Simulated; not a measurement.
# Gaps and decay in SnSe2/CdBr2 stacks, part 2 of 5

Aim: gap, minibands and decay constants of SnSe2/CdBr2 superlattices of several periods. The crystals are SnSe2 1T layers and CdBr2 1T layers, on a common net of side 3.84 Å (+0.0 % and -4.0 % against typed lattice constants near PBE's). Layer spacings come from each crystal relaxed along the normal on that net, and the joins take the mean spacing. The stacks are then relaxed. The first steps treat the bulk crystals alone. r2SCAN has lattice constants of its own, so the true strain differs.

r2SCAN+D3(BJ) DFT, plane waves, PAW files (the session's first sound run).

So far, gap on path (eV): step 3 (band edges, strain 0, crystal SnSe2 1T layers) 0.890.

**4. Relaxing along the normal, strain -0.04, crystal CdBr2 1T layers**

This step: r2SCAN+D3(BJ) DFT, plane waves, PAW files.

System of this step: CdBr2. It takes space group P-3m1 (No. 164, trigonal). The conventional cell has a = 3.840 Å, b = 3.840 Å, c = 6.270 Å, α = 90.00°, β = 90.00°, γ = 120.00°. Br has 3 Cd at 2.71 Å nearest. Cd has 6 Br at 2.71 Å nearest. Farther neighbours and most contacts between anions are not listed.

The crystal is held to the common net and relaxed along the normal.

The input, input.yaml:

```yaml
crystal:
  lattice:
    - [3.84, 0.0, 0.0]
    - [-1.92, 3.3255375505, 0.0]
    - [0.0, 0.0, 6.27]
  atoms:
    - { symbol: Br, position: [0.3333333333, 0.6666666667, 0.0] }
    - { symbol: Cd, position: [0.0, 0.0, 0.2472089314] }
    - { symbol: Br, position: [0.6666666667, 0.3333333333, 0.4944178628] }
kpoints:
  mp_grid: { grid: [8, 8, 4] }
scf:
  occupations: { method: fixed }
  max_iter: 120
hamiltonian:
  xc: r2scan
  dispersion: d3bj
output: {}
relax:
  f_tol: 0.01
  max_steps: 40
  cell: { fix: [a, b, angles] }
```

Run with:

```bash
dft run input.yaml --threads 4 --pin off --max-ram 10240MiB --backend cpu --events-out ev --progress --plain --runs-dir out
```

Numbers of over 12 decimals in the logs are rounded to 6 here.

What it wrote:

```text
[...]
Crystal: 3 atoms, lattice volume = 80.068 Å³
Basis set: ecut = 500 eV, 1985 PW (Γ), exchange–correlation on 120×120×192 points (64 copies of the dense FFT grid, shifted against one another)
Bands: 21, of which v1, the nominal top of the filled ones, is band 17 counted from 1 (16 counted from 0)
Symmetry: 12 space group operations
[...]
k-points: 35 of 256
[...]
SCF iter   1: F=—  HF=-13857.356239 eV  |F-HF|=—  |Δ(HF+E_count)|=         —  Δρ=5.02e-3  dr2=2.17e-2  dr2_τ=2.07e-2  ethr=1.77e-3  ⟨swp⟩=5.3  Hψ=3007  notcnv=0  defer=70
[...]
SCF iter   6: F=-13857.371665 eV  HF=-13857.371665 eV  |F-HF|=1.29e-8  |Δ(HF+E_count)|=   3.14e-7  Δρ=6.64e-6  dr2=2.62e-8  dr2_τ=8.83e-9  ethr=2.94e-10  ⟨swp⟩=5.0  Hψ=2973  notcnv=0
SCF 1 converged in 6 iterations: F = -13857.371665 eV  dr2 = 2.62e-8
[...]
relax step   1: F+E_penalty+E_count = -13857.37166454 eV  Δ(F+E_penalty+E_count) = +0.000e0 eV  max|allowed force component| = 5.839e-1 eV/Å  Δτ_max = 0.0000 Å  P = +4.805 GPa  Ω = 80.068 Å³  fix = [a, b, alpha, beta, gamma]  reactions: a +5.246, b +5.246 GPa  (6 SCF iters, dr2 threshold 1.00e-7 eV, accepted)
Crystal: 3 atoms, lattice volume = 80.958 Å³
Basis set: ecut = 500 eV, 2033 PW (Γ), exchange–correlation on 120×120×192 points (64 copies of the dense FFT grid, shifted against one another)
[...]
SCF iter   7: F=-13857.314092 eV  HF=-13857.314092 eV  |F-HF|=1.19e-7  |Δ(HF+E_count)|=   8.14e-8  Δρ=1.41e-5  dr2=2.62e-7  dr2_τ=3.86e-9  ethr=8.82e-10  ⟨swp⟩=3.5  Hψ=3026  notcnv=0
SCF 2 converged in 7 iterations: F = -13857.314092 eV  dr2 = 2.62e-7
relax step   2: F+E_penalty+E_count = -13857.31409234 eV  Δ(F+E_penalty+E_count) = +5.757e-2 eV  max|allowed force component| = 8.574e-1 eV/Å  Δτ_max = 0.1804 Å  P = -0.539 GPa  Ω = 80.958 Å³  energy of the carried Pulay correction = -2.414e-4 eV  fix = [a, b, alpha, beta, gamma]  (7 SCF iters, dr2 threshold 3.00e-7 eV, rejected (line search))
Crystal: 3 atoms, lattice volume = 81.851 Å³
Basis set: ecut = 500 eV, 2057 PW (Γ), exchange–correlation on 120×120×192 points (64 copies of the dense FFT grid, shifted against one another)
[...]
SCF iter  10: F=-13857.422362 eV  HF=-13857.422362 eV  |F-HF|=7.28e-12  |Δ(HF+E_count)|=  4.91e-11  Δρ=3.52e-8  dr2=7.33e-13  dr2_τ=1.51e-13  ethr=1.00e-12  ⟨swp⟩=7.0  Hψ=3703  notcnv=0
SCF 3 converged in 10 iterations: F = -13857.422362 eV  dr2 = 7.33e-13
relax step   3: F+E_penalty+E_count = -13857.42236178 eV  Δ(F+E_penalty+E_count) = -5.070e-2 eV  max|allowed force component| = 1.215e-2 eV/Å  Δτ_max = 0.0490 Å  P = +1.999 GPa  Ω = 81.851 Å³  energy of the carried Pulay correction = -4.810e-4 eV  fix = [a, b, alpha, beta, gamma]  reactions: a +2.832, b +2.832 GPa  (10 SCF iters, accepted)
[...]
relax step   4: F+E_penalty+E_count = -13857.42339013 eV  Δ(F+E_penalty+E_count) = -1.028e-3 eV  max|allowed force component| = 6.775e-3 eV/Å  Δτ_max = 0.0130 Å  P = +1.831 GPa  Ω = 82.651 Å³  energy of the carried Pulay correction = -6.934e-4 eV  fix = [a, b, alpha, beta, gamma]  reactions: a +2.711, b +2.711 GPa  (5 SCF iters, dr2 threshold 2.76e-7 eV, accepted)
[...]
relax step   5: F+E_penalty+E_count = -13857.42342710 eV  Δ(F+E_penalty+E_count) = -3.698e-5 eV  max|allowed force component| = 7.447e-4 eV/Å  Δτ_max = 0.0054 Å  P = +1.793 GPa  Ω = 82.943 Å³  energy of the carried Pulay correction = -7.704e-4 eV  fix = [a, b, alpha, beta, gamma]  reactions: a +2.685, b +2.685 GPa  (6 SCF iters, dr2 threshold 1.25e-8 eV, accepted)
[...]
SCF iter   5: F=-13857.424341 eV  HF=-13857.424341 eV  |F-HF|=1.82e-11  |Δ(HF+E_count)|=  1.84e-10  Δρ=1.67e-7  dr2=1.88e-11  dr2_τ=3.57e-12  ethr=1.00e-12  ⟨swp⟩=7.1  Hψ=3995  notcnv=0
SCF 6 converged in 5 iterations: F = -13857.424341 eV  dr2 = 1.88e-11
relax step   6: F+E_penalty+E_count = -13857.42434109 eV  Δ(F+E_penalty+E_count) = -9.140e-4 eV  max|allowed force component| = 6.286e-4 eV/Å  Δτ_max = 0.0000 Å  P = +1.801 GPa  Ω = 82.943 Å³  fix = [a, b, alpha, beta, gamma]  reactions: a +2.690, b +2.690 GPa  stress off target by 2.35e-2 GPa on what of the cell is left free  SCF on the basis re-selected at this cell (its energy is not comparable with the rows above)  (5 SCF iters)
[...]
SCF converged after 5 iterations
Free energy (F): -13857.424341 eV
[...]
Internal energy: -13857.424341 eV  (E = F + TS)
E sigma→0 (E₀):  -13857.424341 eV
Fermi energy:    4.492404 eV
[...]
--- Forces (eV/Å), atoms counted from 1 ---
  atom   1  Br     0.00000000     0.00000000     0.00062863
  atom   2  Cd     0.00000000     0.00000000     0.00000000
  atom   3  Br    -0.00000000    -0.00000000    -0.00062863
  max |Σ_I F_I| component: 3.70e-17 eV/Å
--- Stress (GPa, compression-positive) ---
        2.689567       0.000000       0.000000
        0.000000       2.689567       0.000000
        0.000000       0.000000       0.023454
  P = ⅓ Tr σ = 1.8009 GPa (18.009 kbar)
--- Relaxed structure (5 steps of the walk, 4 accepted, 1 SCFs on fresh bases) ---
[...]
cell:  # Å, volume = 82.9430 Å³
    - [3.840000, 0, 0]
    - [-1.920000, 3.325538, 0]
    - [0, 0, 6.495111]
  atoms:
    - { symbol: Br, position: [0.333333, 0.666667, -0.0048957] }
    - { symbol: Cd, position: [0, 0, 0.247209] }
    - { symbol: Br, position: [0.666667, 0.333333, 0.499314] }
```

It took 6.9 s on 4 threads of Intel Xeon Platinum 8488C (Sapphire Rapids), shared host; peak memory 0.68 GiB.

Step by step:

| step | energy less that of the first step (eV) | largest force component (eV/Å) | pressure (GPa) | volume (Å³) |
| --- | --- | --- | --- | --- |
| 1 | 0.0000 | 0.5839 | 4.80 | 80.07 |
| 2 | 0.0576 | 0.8574 | -0.54 | 80.96 |
| 3 | -0.0507 | 0.0122 | 2.00 | 81.85 |
| 4 | -0.0517 | 0.0068 | 1.83 | 82.65 |
| 5 | -0.0518 | 0.0007 | 1.79 | 82.94 |
| 6* | -0.0527 | 0.0006 | 1.80 | 82.94 |

Relaxation steps marked * repeat the geometry before them on a plane-wave basis chosen anew for their cell, so energy and pressure can jump there. Relaxation step 2 was tried and not accepted.

Forces are held to the 12 operations that the run works with; a distortion that breaks them can't arise in this run.

| conventional cell, symmetrised | before | after | change |
| --- | --- | --- | --- |
| a (Å) | 3.840 | 3.840 | -0.0 % |
| b (Å) | 3.840 | 3.840 | -0.0 % |
| c (Å) | 6.270 | 6.495 | +3.6 % |
| volume (Å³/atom) | 26.69 | 27.65 | +3.6 % |

The atoms that moved most (Å, as changes of fractional coordinates times the final cell):

| atom | dx | dy | dz | length |
| --- | --- | --- | --- | --- |
| Br1 | 0.000 | 0.000 | -0.032 | 0.032 |
| Br3 | 0.000 | 0.000 | 0.032 | 0.032 |

Final coordinates:

```cif
data_structure
_symmetry_space_group_name_H-M 'P 1'
_symmetry_Int_Tables_number 1
_cell_length_a 3.8400
_cell_length_b 3.8400
_cell_length_c 6.4951
_cell_angle_alpha 90.000
_cell_angle_beta 90.000
_cell_angle_gamma 120.000
_cell_volume 82.94
loop_
_atom_site_label
_atom_site_type_symbol
_atom_site_fract_x
_atom_site_fract_y
_atom_site_fract_z
_atom_site_occupancy
Br1 Br 0.33333 0.66667 0.99510 1
Cd2 Cd 0.00000 0.00000 0.24721 1
Br3 Br 0.66667 0.33333 0.49931 1
```

Numbers from this step:

```
free energy  : -13857.4243 eV
Fermi energy : 4.492 eV
pressure     : 1.801 GPa
```

The relaxation ends with a largest force component of 6.3e-4 eV/Å.

**5. The bulk crystal and its band edges, strain -0.04, crystal CdBr2 1T layers**

This step: r2SCAN DFT, plane waves, PAW files.

The band edges of the next crystal.

The input, input.yaml:

```yaml
crystal:
  lattice:
    - [3.84, 0.0, 0.0]
    - [-1.92, 3.3255375505, 0.0]
    - [0.0, 0.0, 6.4951109715]
  atoms:
    - { symbol: Br, position: [0.3333333333, 0.6666666667, -0.0048957034] }
    - { symbol: Cd, position: [0.0, 0.0, 0.2472089314] }
    - { symbol: Br, position: [0.6666666667, 0.3333333333, 0.4993135662] }
kpoints:
  mp_grid: { grid: [8, 8, 4] }
  band_path: { path: [VBM, CBM], npoints: 24 }
scf:
  occupations: { method: fixed }
  max_iter: 120
hamiltonian:
  xc: r2scan
output:
  eigenvalues: true
checkpoint:
  write: CdBr2.run
  compress: false
  write_wavefunctions: false
```

What it wrote:

```text
[...]
Crystal: 3 atoms, lattice volume = 82.943 Å³
Basis set: ecut = 500 eV, 2057 PW (Γ), exchange–correlation on 120×120×192 points (64 copies of the dense FFT grid, shifted against one another)
Bands: 21, of which v1, the nominal top of the filled ones, is band 17 counted from 1 (16 counted from 0)
Symmetry: 12 space group operations
[...]
k-points: 35 of 256
[...]
SCF iter   1: F=—  HF=-13857.005918 eV  |F-HF|=—  |Δ(HF+E_count)|=         —  Δρ=5.06e-3  dr2=2.64e-2  dr2_τ=2.00e-2  ethr=1.77e-3  ⟨swp⟩=5.3  Hψ=3009  notcnv=0  defer=70
[...]
SCF iter   6: F=-13857.016767 eV  HF=-13857.016767 eV  |F-HF|=6.41e-9  |Δ(HF+E_count)|=   6.12e-8  Δρ=3.59e-6  dr2=9.72e-9  dr2_τ=1.53e-9  ethr=2.94e-10  ⟨swp⟩=6.0  Hψ=2675  notcnv=0
SCF 1 converged in 6 iterations: F = -13857.016767 eV  dr2 = 9.72e-9
[...]
SCF converged after 6 iterations
Free energy (F): -13857.016767 eV
[...]
Internal energy: -13857.016767 eV  (E = F + TS)
E sigma→0 (E₀):  -13857.016767 eV
Fermi energy:    4.492416 eV
[...]
--- Band table (eV; the first three rows and the last of 35) ---
  k-point 0: bands = [... 13 lower, 4.0401, 4.0401, 4.3772, 4.3772, 8.0055, 10.6785, 13.7213, 13.7213]
  k-point 1: bands = [... 13 lower, 3.9844, 3.9844, 4.4410, 4.4410, 8.6220, 10.6761, 13.6345, 13.6345]
  k-point 2: bands = [... 13 lower, 3.9411, 3.9411, 4.4924, 4.4924, 9.2712, 10.6023, 13.5537, 13.5537]
  k-point 34: bands = [... 13 lower, 1.9892, 2.2868, 3.9736, 4.0731, 9.4644, 11.4763, 11.9551, 14.0983]
```

Elapsed: 2.9 s, on 4 threads; peak memory 0.6 GiB; 10 s of CPU time.

Numbers from this step:

- free energy: -13857.0168 eV
- gap on the k-mesh: 3.513 eV
- gap on path: 3.513 eV, by band count; negative where bands overlap
- edge places on path: 0, 0.4837 1/A along the path

Electronic bands along the path, in eV, zero at the Fermi level (highest filled level under fixed occupations); v1 is the highest filled band, c1 the lowest empty one:

| point | v4 | v3 | v2 | v1 | c1 | c2 |
| --- | --- | --- | --- | --- | --- | --- |
| VBM | -0.55 | -0.55 | 0.00 | 0.00 | 4.78 | 6.11 |
| halfway | -0.51 | -0.51 | -0.05 | -0.05 | 4.13 | 6.18 |
| CBM | -0.45 | -0.45 | -0.12 | -0.12 | 3.51 | 6.19 |

The searched edges give 3.51 eV, as on the mesh.

**6. Relaxation, stack SnSe2 9 / CdBr2 3, atomic layers of each crystal 9×3**

This step: r2SCAN+D3(BJ) DFT, plane waves, PAW files.

System of this step: SnSe2 (9) / CdBr2 (3). The cell holds 12 atoms: 6 Se, 3 Sn, 2 Br and 1 Cd. Cell: a = 3.840 Å, b = 3.840 Å, c = 25.092 Å, α = 90.0°, β = 90.0°, γ = 120.0°. Regions: 0: SnSe2, 9 atoms (6 Se and 3 Sn); 1: CdBr2, 3 atoms (2 Br and 1 Cd). The structure's axis is c.

The stack is relaxed at a fixed cell, since the spacings at the joins were only estimated. The total length stays as laid.

The input, input.yaml:

```yaml
crystal:
  lattice:
    - [3.84, 0.0, 0.0]
    - [-1.92, 3.3255375505, 0.0]
    - [0.0, 0.0, 25.0916803443]
  atoms:
    - { symbol: Se, position: [0.3333333333, 0.6666666667, 0.0] }
    - { symbol: Sn, position: [0.0, 0.0, 0.0625005739] }
    - { symbol: Se, position: [0.6666666667, 0.3333333333, 0.1250011478] }
    - { symbol: Se, position: [0.3333333333, 0.6666666667, 0.2470482795] }
    - { symbol: Sn, position: [0.0, 0.0, 0.3095488533] }
    - { symbol: Se, position: [0.6666666667, 0.3333333333, 0.3720494272] }
    - { symbol: Se, position: [0.3333333333, 0.6666666667, 0.4940965589] }
    - { symbol: Sn, position: [0.0, 0.0, 0.5565971328] }
    - { symbol: Se, position: [0.6666666667, 0.3333333333, 0.6190977067] }
    - { symbol: Br, position: [0.3333333333, 0.6666666667, 0.7442902673] }
    - { symbol: Cd, position: [0.0, 0.0, 0.8095488533] }
    - { symbol: Br, position: [0.6666666667, 0.3333333333, 0.8748074393] }
kpoints:
  mp_grid: { grid: [8, 8, 2] }
scf:
  occupations: { method: fixed }
  max_iter: 120
hamiltonian:
  xc: r2scan
  dispersion: d3bj
output:
  eigenvalues: false
  forces: true
relax:
  f_tol: 0.02
  max_steps: 40
```

What it wrote:

```text
[...]
settings of this run that can trade accuracy for cost: output.eigenvalues: false. Do not mix this run's numbers with those of runs without the same settings; the input reference describes each key
[...]
Crystal: 12 atoms, lattice volume = 320.422 Å³
Basis set: ecut = 500 eV, 8005 PW (Γ), exchange–correlation on 120×120×768 points (64 copies of the dense FFT grid, shifted against one another)
Bands: 104, of which v1, the nominal top of the filled ones, is band 86 counted from 1 (85 counted from 0)
Symmetry: 12 space group operations
[...]
k-points: 20 of 128
[...]
SCF iter   1: F=—  HF=-64847.315102 eV  |F-HF|=—  |Δ(HF+E_count)|=         —  Δρ=5.97e-3  dr2=1.88e-1  dr2_τ=4.09e-2  ethr=1.77e-3  ⟨swp⟩=4.6  Hψ=6232  notcnv=0  defer=304
[...]
SCF iter   7: F=-64847.367857 eV  HF=-64847.367862 eV  |F-HF|=5.32e-6  |Δ(HF+E_count)|=   1.89e-6  Δρ=1.87e-5  dr2=6.23e-6  dr2_τ=1.88e-8  ethr=5.81e-9  ⟨swp⟩=2.9  Hψ=5970  notcnv=0
SCF 1 converged in 7 iterations: F = -64847.367857 eV  dr2 = 6.23e-6
[...]
relax step   1: F+E_penalty+E_count = -64847.36785651 eV  Δ(F+E_penalty+E_count) = +0.000e0 eV  max|allowed force component| = 2.740e-2 eV/Å  Δτ_max = 0.0000 Å  (7 SCF iters, dr2 threshold 1.00e-5 eV, accepted)
[...]
SCF iter   8: F=-64847.365645 eV  HF=-64847.365645 eV  |F-HF|=5.76e-9  |Δ(HF+E_count)|=   3.91e-7  Δρ=3.30e-6  dr2=4.96e-8  dr2_τ=1.68e-9  ethr=5.81e-11  ⟨swp⟩=3.7  Hψ=7982  notcnv=0
SCF 2 converged in 8 iterations: F = -64847.365645 eV  dr2 = 4.96e-8
relax step   2: F+E_penalty+E_count = -64847.36564478 eV  Δ(F+E_penalty+E_count) = +2.212e-3 eV  max|allowed force component| = 6.294e-2 eV/Å  Δτ_max = 0.0926 Å  (8 SCF iters, rejected (line search))
SCF iter   1: F=—  HF=-64847.307809 eV  |F-HF|=—  |Δ(HF+E_count)|=         —  Δρ=3.83e-3  dr2=3.02e-2  dr2_τ=8.63e-2  ethr=1.75e-4  ⟨swp⟩=5.2  Hψ=4487  notcnv=0  defer=318
[...]
SCF iter   8: F=-64847.368788 eV  HF=-64847.368788 eV  |F-HF|=8.00e-10  |Δ(HF+E_count)|=   2.10e-7  Δρ=1.70e-6  dr2=1.21e-8  dr2_τ=3.29e-10  ethr=5.81e-11  ⟨swp⟩=5.0  Hψ=6789  notcnv=0
SCF 3 converged in 8 iterations: F = -64847.368788 eV  dr2 = 1.21e-8
relax step   3: F+E_penalty+E_count = -64847.36878849 eV  Δ(F+E_penalty+E_count) = -9.320e-4 eV  max|allowed force component| = 6.387e-3 eV/Å  Δτ_max = 0.0351 Å  (8 SCF iters, accepted)
[...]
SCF iter   2: F=-64847.368788 eV  HF=-64847.368788 eV  |F-HF|=3.25e-9  |Δ(HF+E_count)|=   3.57e-9  Δρ=1.02e-6  dr2=3.09e-9  dr2_τ=8.97e-11  ethr=7.03e-12  ⟨swp⟩=3.1  Hψ=5509  notcnv=0
SCF 4 converged in 2 iterations: F = -64847.368788 eV  dr2 = 3.09e-9
SCF converged after 2 iterations
Free energy (F): -64847.368788 eV
[...]
Internal energy: -64847.368788 eV  (E = F + TS)
E sigma→0 (E₀):  -64847.368788 eV
Fermi energy:    6.908820 eV
[...]
--- Forces (eV/Å), atoms counted from 1 ---
  atom   1  Se     0.00000000     0.00000000     0.00198879
  atom   2  Sn    -0.00000000    -0.00000000    -0.00164676
  atom   3  Se     0.00000000    -0.00000000    -0.00122872
  atom   4  Se    -0.00000000     0.00000000    -0.00636691
  atom   5  Sn    -0.00000000    -0.00000000     0.00000000
  atom   6  Se    -0.00000000    -0.00000000     0.00636691
  atom   7  Se     0.00000000     0.00000000     0.00122872
  atom   8  Sn     0.00000000     0.00000000     0.00164676
  atom   9  Se     0.00000000    -0.00000000    -0.00198879
  atom  10  Br     0.00000000     0.00000000    -0.00139711
  atom  11  Cd    -0.00000000     0.00000000     0.00000000
  atom  12  Br     0.00000000    -0.00000000     0.00139711
  max |Σ_I F_I| component: 1.82e-17 eV/Å
--- Relaxed structure (3 steps of the walk, 2 accepted, 0 SCFs on fresh bases) ---
  F+E_penalty+E_count = -64847.36878849 eV   max|allowed force component| = 6.387e-3 eV/Å
  atoms:
    - { symbol: Se, position: [0.333333, 0.666667, 0.00140078] }
    - { symbol: Sn, position: [1.1287878136914687e-18, 0, 0.063848] }
    - { symbol: Se, position: [0.666667, 0.333333, 0.126339] }
    - { symbol: Se, position: [0.333333, 0.666667, 0.247103] }
    - { symbol: Sn, position: [0, 0, 0.309549] }
    - { symbol: Se, position: [0.666667, 0.333333, 0.371995] }
    - { symbol: Se, position: [0.333333, 0.666667, 0.492759] }
    - { symbol: Sn, position: [-1.1287878136914688e-18, 0, 0.555250] }
    - { symbol: Se, position: [0.666667, 0.333333, 0.617697] }
    - { symbol: Br, position: [0.333333, 0.666667, 0.744376] }
    - { symbol: Cd, position: [0, 0, 0.809549] }
    - { symbol: Br, position: [0.666667, 0.333333, 0.874721] }
[...]
```

Run time: 31 s. Hardware: 4 threads; peak memory 2.2 GiB; 2 min of CPU time.

Step by step:

| step | energy less that of the first step (eV) | largest force component (eV/Å) |
| --- | --- | --- |
| 1 | 0.0000 | 0.0274 |
| 2 | 0.0022 | 0.0629 |
| 3 | -0.0009 | 0.0064 |

Relaxation step 2 was tried and not accepted.

Forces are held to the 12 operations that the run works with; a distortion that breaks them can't arise in this run.

The atoms that moved most (Å):

| atom | dx | dy | dz | length |
| --- | --- | --- | --- | --- |
| Se9 | 0.000 | 0.000 | -0.035 | 0.035 |
| Se1 | 0.000 | 0.000 | 0.035 | 0.035 |
| Sn8 | 0.000 | 0.000 | -0.034 | 0.034 |
| Sn2 | 0.000 | 0.000 | 0.034 | 0.034 |
| Se7 | 0.000 | 0.000 | -0.034 | 0.034 |
| Se3 | 0.000 | 0.000 | 0.034 | 0.034 |

Numbers from this step:

```
free energy  : -64847.3688 eV
Fermi energy : 6.909 eV
```

The largest force component on a free atom ends at 0.0064 eV/Å.

(Continued in part 3 of 5.)

[Logs are printed without paths, hosts, clocks, repeated set-up lines and the standing remarks that a program may print on its own settings, such as how far it seeks lower states.]

[Hosts, paths, dates, database ids (printed as entryN), source tags and the programs' standing remarks are cut or masked in the printed files.]
